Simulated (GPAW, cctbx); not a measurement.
# Bonding in BaTe as X-rays see it

Aim: compute the bonding part of the density of BaTe, find which reflections carry it, and see how it biases an ordinary refinement.

The structure was built from the rock-salt structure type, with a starting volume within about 10 % of a database entry's, and then relaxed; it need not be the stable form. All numbers below are calculated.

### 1. Find the equilibrium geometry

The density hangs on the geometry, so cell and atoms are relaxed first, with the symmetry held. The cutoff is set higher than for the density because stress converges slowly with plane waves.

Settings: GPAW 26.7.0, PBE, 570 eV, 5×5×5 k-points, Fermi–Dirac width 0.1 eV, BFGS to 0.03 eV/Å.

```text
cell
1.0
     0.000000000    3.537822908    3.537822908
     3.537822908    0.000000000    3.537822908
     3.537822908    3.537822908    0.000000000
Ba Te
1 1
Direct
0.000000000 0.000000000 0.000000000
0.500000000 0.500000000 0.500000000
```

```console
$ OMP_NUM_THREADS=1 mpirun -n 4 gpaw python run.py > gpaw.log
```

```text
BFGS:    0       -8.669082        0.012055
cell  5.0032 5.0032 5.0032  60.00 60.00 60.00
volume 88.560 A^3, largest force 0.000 eV/A, largest stress 0.04 GPa
```

The starting cell already met the threshold. After 0 steps the volume has changed by 0.0 % and the energy by 0.000 eV; the largest stress left is 0.04 GPa. It took 4.1 s on 4 cores of Arm Neoverse V2 (shared host), peak memory 0.62 GiB.

Relaxed structure: Fm-3m (no. 225), a = 7.0756 Å, b = 7.0756 Å, c = 7.0756 Å, α = 90.00°, β = 90.00°, γ = 90.00°.

| atom | mult. | x | y | z |
| --- | --- | --- | --- | --- |
| Ba1 | 4 | 0 | 0 | 0 |
| Te1 | 4 | 1/2 | 0 | 0 |

### 2. The all-electron density

X-rays see the whole electron density, so the PAW density is rebuilt with its core regions. Subtracting spherical free atoms from the same code cancels the cores and leaves the deformation density Δρ, the part due to bonding.

Settings: PBE, 450 eV, 6×6×6 k-points, Fermi–Dirac width 0.1 eV; primitive cell of 2 atoms.

```console
$ OMP_NUM_THREADS=1 mpirun -n 4 gpaw python run.py > gpaw.log
```

```text
|iter:   1|       0s |   -8.795699 | -0.28 |       |
|iter:   2|       0s |   -8.788516 | -1.87 | -1.12 |
|iter:   3|       0s |   -8.660180 | -1.65 | -1.15 |
...
|iter:   7|       1s |   -8.663963c| -6.41 | -3.50 |
|iter:   8|       1s |   -8.663964c| -7.11 | -3.90 |
|iter:   9|       1s |   -8.663964c| -7.63c| -4.81c|
```

```text
grid (50, 50, 50)  electrons 108.000  moved by bonding 0.516 e
deformation density beyond 0.5 A of the nuclei: max 0.033, min -0.031 e/A^3
atom        x       y       z   Voronoi charge  moment
Ba1    0.0000  0.0000  0.0000      0.261       0.00
Te2    0.5000  0.5000  0.5000     -0.261       0.00
mean inner potential of superposed free atoms 15.158 V
total magnetic moment 0.000 muB
```

Deformation density in a plane through the shortest contact of the Ba atom at the origin, in 0.01 e/Å³ (clipped at ±99); x from -1.6 to 5.1 Å, y from 2.4 down to -2.4 Å:

```text
  0   1   2   3   3   2   1   0  -1  -1   0   2   2   0  -1  -1
 -1   0   1   3   3   2   0  -1  -1  -1   0   1   1   0  -1  -1
 -1  -1   0   1   1   0  -1  -1  -1   0   1   2   2   1   0  -1
 -1  -1   0   2   2   0  -1  -1   0   1   2   3   3   2   1   0
  0  -1   1   1   1   1   0   0   1   2   2   0   0   2   2   1
  1   1   0  -1   .   0   2   1   2   3  -1   .  -1   0   3   2
  2   2  -1   .   .  -2   2   2   3   3  -2   .   .  -2   3   3
  1   1   0  -1   .   0   2   1   2   3  -1   .  -1   0   3   2
  0   0   1   1   1   1   0   0   1   2   2   0   0   2   2   1
 -1  -1   0   2   2   0  -1  -1   0   1   2   3   3   2   1   0
 -1  -1   0   1   1   0  -1  -1  -1   0   1   2   2   1   0  -1
 -1   0   1   3   3   2   0  -1  -1  -1   0   1   1   0  -1  -1
  0   1   2   3   3   2   1   0  -1  -1   0   2   2   0  -1  -1
```

Atoms in or within 0.15 Å of the plane: Ba (0.0, 0.0), Te (3.5, 0.0) Å. Dots mark points within about 0.45 Å of a nucleus; large values next to them are atomic features.

Te gains most (-0.26 e) and Ba loses most (+0.26 e), as electronegativity suggests. Such charges fall far short of formal ones, since overlapping free atoms already put density on their neighbours. Along the shortest contact from the Ba atom at the map's origin, Ba–Te at 3.54 Å, Δρ is +0.02 e/Å³ at the midpoint and highest, +0.03, 2.30 Å from Ba (points within 0.5 Å of a nucleus left out): little piles up between the atoms. Point values carry grid noise of about 0.01 e/Å³. The run needed 9 iterations, 4.2 s.

### 3. From the density to structure factors

The Fourier components of Δρ, added to those of the free atoms, give the static X-ray structure factors; the Mott–Bethe relation turns them into the Fourier components V of the potential that fast electrons feel.

```text
static structure factors of the conventional cell: F in electrons, V (Mott-Bethe) in volts
   h  k  l      d  |F| table  |F| free   |F| DFT   change   |V| free  |V| DFT  change %
   1  1  1  4.0851    11.751    11.839    11.288   -0.551     0.898    1.017     13.2
   0  2  0  3.5378   375.356   375.552   376.589    1.037     9.142    8.974     -1.8
   0  2  2  2.5016   344.908   345.070   344.741   -0.329     7.039    7.066      0.4
   1  3  1  2.1334    11.279    11.304    11.724    0.420     0.277    0.252     -8.9
   2  2  2  2.0425   323.024   323.232   322.575   -0.657     5.872    5.907      0.6
   0  4  0  1.7689   306.015   306.179   306.135   -0.043     5.094    5.096      0.0
   1  3  3  1.6233     9.945    10.044     9.990   -0.054     0.203    0.205      0.9
   0  4  2  1.5822   292.136   292.214   292.049   -0.165     4.528    4.533      0.1
   2  4  2  1.4443   280.393   280.392   280.244   -0.149     4.092    4.096      0.1
   3  3  3  1.3617     9.560     9.601     9.467   -0.134     0.154    0.157      2.1
   1  5  1  1.3617     9.560     9.601     9.483   -0.118     0.154    0.156      1.8
   0  4  4  1.2508   261.135   261.071   261.084    0.013     3.460    3.460     -0.0
   1  5  3  1.1960     9.674     9.636     9.540   -0.096     0.118    0.120      1.5
   2  4  4  1.1793   252.994   252.945   252.978    0.033     3.222    3.221     -0.0
```

The largest X-ray change is +1.04 e on 020, 0.3 % of |F|. For electrons V goes as (Z − F)/g², so a change of F counts against Z − F, which is small at low angle and wherever the atoms' terms cancel: |V| of 111 moves by +13.2 % (0.90 to 1.02 V) against -4.7 % in |F|. The last three rows change by 0.10 e or less, against 1.04 e at the top: the effect is concentrated at low angle. The tabulated Hartree–Fock atoms differ from the free DFT atoms by up to 0.21 e, so the choice of reference atom matters too.

### 4. The functional ladder

The same geometry is run with other functionals, to see whether the bonding signal is larger than the spread between approximations. Free atoms are LDA for LDA and PBE otherwise; meta-GGAs and hybrids keep PBE cores. Any other changed setting is in the row's label.

| run | ΔF 020 (e) | ΔF 222 (e) | ΔF 111 (e) | q(Te) (e) | moved (e) | time |
| --- | --- | --- | --- | --- | --- | --- |
| PBE | +1.037 | -0.657 | -0.551 | -0.261 | 0.516 | 4.2 s |
| LDA | +0.953 | -0.630 | -0.529 | -0.249 | 0.488 | 3.7 s |
| RPBE | +1.113 | -0.674 | -0.584 | -0.281 | 0.565 | 4.2 s |
| r2SCAN | +1.021 | -0.736 | -0.698 | -0.312 | 0.566 | 6.8 s |
| PBE 300 eV | +1.034 | -0.656 | -0.548 | -0.260 | 0.511 | 3.3 s |
| PBE 650 eV | +1.036 | -0.655 | -0.552 | -0.261 | 0.517 | 5.3 s |
| PBE 2×2×2 | +1.251 | -0.715 | -0.751 | -0.327 | 0.598 | 3.4 s |
| PBE width 1.2 (unsound) | +0.682 | -0.518 | -0.150 | -0.118 | 0.367 | 14 s |

At the base's settings ΔF(020) spans +0.953 to +1.113 e, a spread of 15 % of the PBE value; over the three listed reflections the spread is at most 31 %, so the sign holds and the size hangs on the functional. The run marked unsound (smearing far too wide) misses ΔF(020) by 0.355 e. Times are from shared hosts.

### 5. Refining ordinary atoms against data with bonding

Routine crystallography fits spherical atoms. To see the bias, intensities are simulated from tabulated atoms plus the DFT change ΔF, so that bonding alone can misfit (4014 reflections of the full sphere, merged to the counts below, to 0.45 Å, 0.5 % proportional noise plus counting noise, assumed isotropic U as listed, Δρ smeared by the mean U) and refined with cctbx over different ranges.

| range | data | R1 | GooF | U Ba1 (true 0.0074) | U Te1 (true 0.0077) | largest shift (Å) | Δρ max, min (e/Å³) |
| --- | --- | --- | --- | --- | --- | --- | --- |
| all data | 137 | 0.0022 | 1.13 | 0.0074 | 0.0077 | 0.0000 | 0.14, -0.17 |
| low resolution, d > 0.84 | 29 | 0.0019 | 1.47 | 0.0074 | 0.0076 | 0.0000 | 0.07, -0.05 |
| high order, d < 0.75 | 98 | 0.0025 | 1.01 | 0.0074 | 0.0077 | 0.0000 | 0.09, -0.16 |
| occupancies free, d > 0.7 | 46 | 0.0018 | 1.29 | 0.0073 | 0.0077 | 0.0000 | 0.09, -0.06 |

With all data GooF is 1.13, diluted by the many high-angle data; the misfit shows at low resolution; the top residual peak lies 1.73 Å from Te and 1.81 Å from Ba. No U is off by more than 3 s.u. at low resolution. Symmetry fixes every coordinate, so the shifts are zero by construction. With Ba1 held at 1 and the scale free, the other occupancies refine to Te1 1.001(0.001), within three s.u. of full.

### 6. Answer

Bonding moves 0.52 e in the primitive cell of BaTe and changes the structure factors of the conventional cell in the table above by at most 1.04 e (020, 0.3 %), and among reflections above 2 % of the strongest by up to 4.7 % (111). The shortest bond, Ba–Te, has Δρ = +0.02 e/Å³ at its midpoint. At the base's settings ΔF(020) spans +0.953 to +1.113 e, a spread of 15 % of the PBE value; over the three listed reflections the spread is at most 31 %, so the sign holds and the size hangs on the functional. With all data GooF is 1.13, diluted by the many high-angle data. Limits: static density, frozen cores, no spin–orbit coupling.

[Outputs are excerpts: Python notices, other lines and further rows are left out; steps that failed or that the build refused (PBEsol, TPSS) are not shown.]

[Logs are printed without paths, hosts, clocks, repeated set-up lines and the standing remarks that a program may print on its own settings, such as how far it seeks lower states.]
